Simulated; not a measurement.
# 1T-FeI2 monolayer in a perpendicular field, part 3 of 3

Aim: how the 1T-FeI2 monolayer screens a field along its normal, and what the field does to its bands. A positive field points along +c.

Plane-wave DFT, PBE-D3(BJ), built-in PAW (the session's first sound run).

So far. Step 8 (Atoms held, field 0.3 V/Å): The dipole is 0.123 e·Å.

## (9) Response, atoms held

This step: plane-wave DFT, PBE-D3(BJ), built-in PAW; response to a field along the normal, atoms held.

The dipoles give the slope, and the difference of two potentials shows where the field is screened.

Numbers from this step:

```yaml
equivalent_conductor_thickness_p_eps_0ae: 5.460 Å
distance_between_the_outer_atoms: 3.261 Å
```

Table of dipole of the cell by applied field:

| applied field (V/Å) | dipole of the cell (e·Å) |
| --- | --- |
| -0.050 | -0.0205 |
| 0.000 | -2.2e-7 |
| 0.050 | 0.0205 |
| 0.100 | 0.0410 |
| 0.200 | 0.0821 |
| 0.300 | 0.123 |

The total moment stays at 4 μB for applied field from -0.05 to 0.3 V/Å.

Local field over the applied field, running mean. From the potentials at -0.05 and 0.05 V/Å; running mean over 2.5 Å. Table of local field over applied field by z:

z (Å), local field over applied field and a bar:
```
     4.13      0.999 ##############################
     4.43      0.999 ##############################
     4.87      0.996 ##############################
     5.17      0.992 ##############################
     5.61      0.980 #############################
     5.91      0.963 #############################
     6.20      0.935 ############################
     6.64      0.860 #########################
     6.94      0.785 #######################
     7.23      0.694 ####################
     7.68      0.543 ###############
     7.97      0.438 ###########
     8.42      0.289 #######
     8.71      0.206 ####
     9.01      0.146 ##
     9.45      0.104 
     9.74      0.097 
    10.04      0.094 
    10.48      0.092 
    10.78      0.092 
    11.22      0.094 
    11.52      0.097 
    11.81      0.104 
    12.25      0.146 ##
    12.55      0.206 ####
    12.85      0.289 #######
    13.29      0.438 ###########
    13.58      0.543 ###############
    14.03      0.694 ####################
    14.32      0.785 #######################
    14.62      0.860 #########################
    15.06      0.935 ############################
    15.36      0.963 #############################
    15.65      0.980 #############################
    16.09      0.992 ##############################
    16.39      0.996 ##############################
    16.83      0.999 ##############################
    17.13      0.999 ##############################
```

Electrons, planar mean, per unit field. Induced electron density against z:

z (Å), induced electron density (e/Å³ per V/Å) and a bar from the least value:
```
     4.13    0.00000 ###############
     4.58    0.00001 ###############
     5.02    0.00002 ###############
     5.46    0.00007 ###############
     5.91    0.00017 ################
     6.35    0.00043 #################
     6.79    0.00099 ####################
     7.23    0.00205 ########################
     7.68    0.00328 ##############################
     8.12    0.00291 ############################
     8.56    0.00129 #####################
     9.01    0.00087 ###################
     9.45    0.00002 ###############
     9.89   -0.00097 ###########
    10.34   -0.00083 ###########
    10.93    0.00083 ###################
    11.37    0.00097 ###################
    11.81   -0.00002 ###############
    12.25   -0.00087 ###########
    12.70   -0.00129 #########
    13.14   -0.00291 ##
    13.58   -0.00328 
    14.03   -0.00205 ######
    14.47   -0.00099 ##########
    14.91   -0.00043 #############
    15.36   -0.00017 ##############
    15.80   -0.00007 ###############
    16.24   -0.00002 ###############
    16.68   -0.00001 ###############
    17.13    0.00000 ###############
```

By hand: between -0.05 and 0.05 V/Å the dipole changes by 0.04101 e·Å, a slope of 0.4101 e·Å²/V. A perfect conductor of thickness t has p = ε₀AEt, so t = 180.95 × 0.4101 / 13.592 = 5.46 Å (e/ε₀ = 180.95 V·Å, A in Å²).

The induced dipole is that of a conductor 5.46 Å thick.

## (10) Varying the input: hamiltonian.pseudopotentials = {"kind": "nc"}

This step: plane-wave DFT, PBE-D3(BJ), built-in PAW, but for the change named below.

A run with a changed input: it repeats the earlier run at 0.05 V/Å with hamiltonian.pseudopotentials to kind: nc.

input.yaml

```yaml
crystal:
  lattice:
    - [3.9617202849, 0.0, 0.0]
    - [-1.9808601425, 3.4309504094, 0.0]
    - [0.0, 0.0, 21.2610007789]
  atoms:
    - { symbol: I, position: [0.6666666667, 0.3333333333, 0.4233102709], spin: 0.16 }
    - { symbol: Fe, position: [0.0, 0.0, 0.5], spin: 3.43 }
    - { symbol: I, position: [0.3333333333, 0.6666666667, 0.5766897291], spin: 0.16 }
magnetization:
  spin_polarized: true
kpoints:
  mp_grid: { grid: [18, 18, 1] }
  band_path:
    path: [[0, 0, 0], [0.5, 0, 0], [0.33333333, 0.33333333, 0], [0, 0, 0]]
    npoints: 16
hamiltonian:
  xc: pbe
  dispersion: d3bj
  pseudopotentials: { kind: nc }
scf:
  occupations: { method: fermi_dirac, width: 0.02585 }
  convergence: { dr2_threshold: 1.0e-10 }
efield:
  axis: 3
  dipole_correction: true
  ramp_position: 0.97
  ramp_width: 0.06
  amplitude: 0.05
output:
  write_potential: true
  write_density: true
  volumetric_format: npy
```

Run with:

```sh
dft run input.yaml --threads 4 --pin off --max-ram 6144MiB --backend cpu --events-out ev --progress --plain --runs-dir out
```

Numbers of over 12 decimals in the logs are rounded to 6 here.

Log:

```text
[...]
Crystal: 3 atoms, lattice volume = 288.989 Å³
Basis set: ecut = 1224.512381 eV, 28177 PW (Γ)
Bands: 21, of which v1, the nominal top of the filled ones, is band 15 counted from 1 (14 counted from 0)
Symmetry: 6 space group operations
k-points: 37 of 324 (time reversal used)
[...]
Starting moments: Σ|m| = 3.75 μB on 3 of 3 sites
[...]
SCF iter   1: F=—  HF=-4244.036348 eV  |F-HF|=—  |Δ(HF+E_count)|=         —  Δρ=4.96e-2 (↑2.29e-2 ↓4.96e-2)  dr2=1.05e1  dr2_m=2.24e0  M=2.832 μB ∫|m|=2.833 μB  β_m=0.30  ethr=3.10e-3  p=0.021 e·Å  D=1.31e-2 V/Å  ΔV_dip=-0.28 eV  dr2_dipole=8.19e-7  V_vac-E_F(+/−)=6.71/6.02 eV  ⟨swp⟩=12.5  Hψ=11694  notcnv=0
[...]
SCF iter   5: F=—  HF=-4243.703229 eV  |F-HF|=—  |Δ(HF+E_count)|=   5.59e-2  Δρ=4.46e-3 (↑3.47e-3 ↓4.46e-3)  dr2=4.03e-2  dr2_m=1.28e-2  M=4.000 μB ∫|m|=4.014 μB  β_m=1.20  ethr=4.47e-4  p=0.021 e·Å  D=1.29e-2 V/Å  ΔV_dip=-0.27 eV  dr2_dipole=1.71e-7  V_vac-E_F(+/−)=5.42/4.73 eV  ⟨swp⟩=3.9  Hψ=2997  notcnv=0  defer=57
[...]
spin-set hold released at iteration 5 (site moments contracting): the magnetisation degrees of freedom join the quasi-Newton model from the next iteration; the mixer history was flushed
SCF iter   6: F=—  HF=-4243.715011 eV  |F-HF|=—  |Δ(HF+E_count)|=   1.18e-2  Δρ=3.27e-3 (↑2.78e-3 ↓3.27e-3)  dr2=2.85e-2  dr2_m=7.39e-4  M=4.000 μB ∫|m|=4.021 μB  β_m=0.37  ethr=1.34e-4  p=0.021 e·Å  D=1.29e-2 V/Å  ΔV_dip=-0.27 eV  dr2_dipole=5.61e-8  V_vac-E_F(+/−)=5.34/4.64 eV  ⟨swp⟩=2.3  Hψ=2474  notcnv=0  defer=59
[...]
SCF iter  15: F=-4243.722759 eV  HF=-4243.722759 eV  |F-HF|=3.09e-11  |Δ(HF+E_count)|=  3.27e-10  Δρ=5.13e-8 (↑5.13e-8 ↓4.51e-8)  dr2=4.40e-11  dr2_m=3.49e-12  M=4.000 μB ∫|m|=4.023 μB  ethr=1.00e-12  p=0.021 e·Å  D=1.28e-2 V/Å  ΔV_dip=-0.27 eV  dr2_dipole=1.38e-11  V_vac-E_F(+/−)=5.19/4.50 eV  ⟨swp⟩=8.7  Hψ=5476  notcnv=0
[...]
SCF 1 converged in 15 iterations: F = -4243.722759 eV  dr2 = 4.40e-11
[...]
SCF converged after 15 iterations
Magnetization: 4.0000 μB (17.0000 up, 13.0000 down)
Absolute magnetization: 4.0231 μB (∫|ρ↑−ρ↓|)
[...]
Per-site moments (μB) at R_I (Å): [(0.165428, 1.158697), (3.422631, 1.158697), (0.166917, 1.158697)]
Free energy (F): -4243.722759 eV
[...]
Internal energy: -4243.717233 eV  (E = F + TS)
E sigma→0 (E₀):  -4243.719996 eV
Entropy (-TS):   -0.005527 eV (-1.842 meV/atom)
Fermi energy:    -1.273317 eV
Dipole field:    D = 0.012851 V/Å  (p = 0.020523 e·Å, saw-weighted, corrected)
Work function:   not extracted (applied field tilts the vacuum); planar V_es + V_field profile in the machine report
[...]
--- Band table (eV; the first three rows and the last of 74) ---
  k-point 0 ↑: bands = [... 11 lower, -4.2904, -3.5462, -2.4813, -2.4813, -1.6311, -1.6311, 1.8640, 2.7706, ... 2 higher]
  k-point 1 ↑: bands = [... 11 lower, -4.2960, -3.5096, -2.6234, -2.5128, -1.7702, -1.6495, 1.9854, 2.9461, ... 2 higher]
  k-point 2 ↑: bands = [... 11 lower, -4.3031, -3.4194, -2.9580, -2.6069, -2.1123, -1.6954, 2.2737, 3.2047, ... 2 higher]
  k-point 36 ↓: bands = [... 11 lower, -3.8759, -1.1262, -1.1259, -1.0280, -0.1869, -0.1862, 2.6245, 4.3950, ... 2 higher]
```

The job ended after 46 s (4 threads of AMD EPYC 9R45, shared host; peak memory 2.9 GiB; 3 min of CPU time).

This step gave:

```yaml
energy_at_zero_smearing: -4243.7200 eV
site_moments: 0.1654, 3.423, 0.1669 μB
dipole_along_the_normal: 0.02052 e·Å
```

Deep bands are left out, so band numbers here count from the lowest band kept and differ from the log's. Electronic bands along the path, in eV, zero at the Fermi level; # counts the bands kept:

| point | up #8 | up #9 | up #10 | up #11 | down #7 | down #8 | down #9 | down #10 |
| --- | --- | --- | --- | --- | --- | --- | --- | --- |
| Γ | -1.21 | -1.21 | -0.36 | -0.36 | -0.30 | -0.30 | 0.17 | 1.49 |
| halfway | -2.25 | -1.79 | -1.35 | -0.55 | -0.31 | 0.10 | 0.43 | 1.01 |
| M | -2.79 | -2.57 | -0.94 | -0.62 | -0.41 | 0.15 | 0.39 | 1.29 |
| halfway | -2.68 | -2.49 | -1.13 | -0.97 | -0.09 | 0.16 | 0.34 | 1.03 |
| K | -2.54 | -2.54 | -1.21 | -1.21 | 0.15 | 0.15 | 0.25 | 1.09 |
| halfway | -2.49 | -1.95 | -1.14 | -0.95 | -0.11 | 0.06 | 0.44 | 0.98 |
| Γ | -1.21 | -1.21 | -0.36 | -0.36 | -0.30 | -0.30 | 0.17 | 1.49 |

| quantity | this run | earlier run | difference |
| --- | --- | --- | --- |
| dipole along the normal (e·Å) | 0.02052 | 0.02051 | 1.7e-5 |
| total moment (μB) | 4.000 | 4.000 | 4.5e-8 |

Nothing in the table moves by 0.01 in its unit (for the dipole 0.5 % and 5e-5 e·Å). The run took 15 SCF cycles against 13.

Of the bands kept, 2 cross the Fermi level on this path, both spins counted.

## (11) The same run with other settings: efield.amplitude = -0.05

This step: plane-wave DFT, PBE-D3(BJ), built-in PAW.

Another changed input: it repeats the earlier run at 0.05 V/Å with efield.amplitude from 0.05 to -0.05.

Changes to input.yaml since step 10:

```diff
@@ -19,3 +19,2 @@
   dispersion: d3bj
-  pseudopotentials: { kind: nc }
 scf:
@@ -28,3 +27,3 @@
   ramp_width: 0.06
-  amplitude: 0.05
+  amplitude: -0.05
 output:
```

Log:

```text
[...]
Crystal: 3 atoms, lattice volume = 288.989 Å³
Basis set: ecut = 420 eV, 5723 PW (Γ)
Bands: 33, of which v1, the nominal top of the filled ones, is band 25 counted from 1 (24 counted from 0)
Symmetry: 6 space group operations
k-points: 37 of 324 (time reversal used)
[...]
Starting moments: Σ|m| = 3.75 μB on 3 of 3 sites
[...]
SCF iter  13: F=-19507.389056 eV  HF=-19507.389056 eV  |F-HF|=1.82e-11  |Δ(HF+E_count)|=  7.39e-10  Δρ=1.03e-7 (↑1.03e-7 ↓7.24e-8)  dr2=4.43e-11  dr2_m=1.15e-11  M=4.000 μB ∫|m|=4.027 μB  ethr=1.00e-12  p=-0.021 e·Å  D=-1.28e-2 V/Å  ΔV_dip=0.27 eV  dr2_dipole=4.92e-12  V_vac-E_F(+/−)=4.51/5.21 eV  ⟨swp⟩=10.9  Hψ=11853  notcnv=0
[...]
SCF 1 converged in 13 iterations: F = -19507.389056 eV  dr2 = 4.43e-11
[...]
SCF converged after 13 iterations
Magnetization: 4.0000 μB (27.0000 up, 23.0000 down)
Absolute magnetization: 4.0283 μB (∫|ρ↑−ρ↓|, with the PAW one-centre terms)
[...]
Per-site moments (μB) at R_I (Å): [(0.163255, 1.158697), (3.429318, 1.158697), (0.161790, 1.158697)]
Free energy (F): -19507.389056 eV
[...]
Internal energy: -19507.383602 eV  (E = F + TS)
E sigma→0 (E₀):  -19507.386329 eV
Entropy (-TS):   -0.005454 eV (-1.818 meV/atom)
Fermi energy:    -0.726802 eV
Dipole field:    D = -0.012840 V/Å  (p = -0.020506 e·Å, saw-weighted, corrected)
Work function:   not extracted (applied field tilts the vacuum); planar V_es + V_field profile in the machine report
[...]
--- Band table (eV; the first three rows and the last of 74) ---
  k-point 0 ↑: bands = [... 21 lower, -3.7189, -2.9897, -1.9266, -1.9266, -1.0629, -1.0629, 2.4081, 3.3151, ... 4 higher]
  k-point 1 ↑: bands = [... 21 lower, -3.7247, -2.9530, -2.0680, -1.9576, -1.2021, -1.0817, 2.5297, 3.4911, ... 4 higher]
  k-point 2 ↑: bands = [... 21 lower, -3.7320, -2.8629, -2.4002, -2.0504, -1.5436, -1.1284, 2.8179, 3.7582, ... 4 higher]
  k-point 36 ↓: bands = [... 21 lower, -3.3182, -0.5818, -0.5812, -0.4062, 0.4058, 0.4063, 3.2029, 4.9563, ... 4 higher]
```

It took 14 s on 4 threads; peak memory 1.1 GiB; 53 s of CPU time.

This step gave:

* energy at zero smearing: -19507.3863 eV
* site moments: 0.1633, 3.429, 0.1618 μB
* dipole along the normal: -0.02051 e·Å

Deep bands are left out, so band numbers here count from the lowest band kept and differ from the log's. The electronic bands at the labelled points (eV, zero at the Fermi level; # counts the bands kept):

| point | up #8 | up #9 | up #10 | up #11 | down #7 | down #8 | down #9 | down #10 |
| --- | --- | --- | --- | --- | --- | --- | --- | --- |
| Γ | -1.20 | -1.20 | -0.34 | -0.34 | -0.32 | -0.32 | 0.24 | 1.54 |
| halfway | -2.24 | -1.77 | -1.32 | -0.53 | -0.31 | 0.10 | 0.50 | 1.06 |
| M | -2.76 | -2.56 | -0.91 | -0.61 | -0.41 | 0.17 | 0.45 | 1.32 |
| halfway | -2.65 | -2.46 | -1.11 | -0.95 | -0.08 | 0.17 | 0.40 | 1.06 |
| K | -2.51 | -2.51 | -1.19 | -1.18 | 0.14 | 0.15 | 0.32 | 1.13 |
| halfway | -2.47 | -1.93 | -1.12 | -0.93 | -0.11 | 0.06 | 0.51 | 1.02 |
| Γ | -1.20 | -1.20 | -0.34 | -0.34 | -0.32 | -0.32 | 0.24 | 1.54 |

| quantity | this run | earlier run | difference |
| --- | --- | --- | --- |
| dipole along the normal (e·Å) | -0.02051 | 0.02051 | -0.041 |
| total moment (μB) | 4.000 | 4.000 | -1.8e-13 |

The applied field differs, and the slope found earlier predicts a dipole of -0.0205 e·Å; this run gives -0.0205 e·Å, in line with it.

## (12) Summary of results

| Property | Result |
| --- | --- |
| gap without field | none |
| work function, upper face | 4.87 eV |
| equivalent conductor thickness, atoms held | 5.46 Å |

The induced dipole equals that of a perfect conductor 5.46 Å thick, while the outer atoms lie 3.26 Å apart. There is no gap over 0.03 eV, with or without the field. For an open d or f shell that can be the fault of a semilocal functional without a Hubbard term. The magnetic order is the one reached from the typed start; other orders were not compared. Spin-orbit coupling is left out, which matters for the bands of elements this heavy.

[Logs are printed without paths, hosts, clocks, repeated set-up lines and the standing remarks that a program may print on its own settings, such as how far it seeks lower states.]

[Hosts, paths, dates, database ids (printed as entryN), source tags and the programs' standing remarks are cut or masked in the printed files.]

[Maps of the electrostatic potential energy from the program leave out the sawtooth potential of an applied field or a dipole correction, so their vacuum need not be flat; planar profiles and work functions include it.]
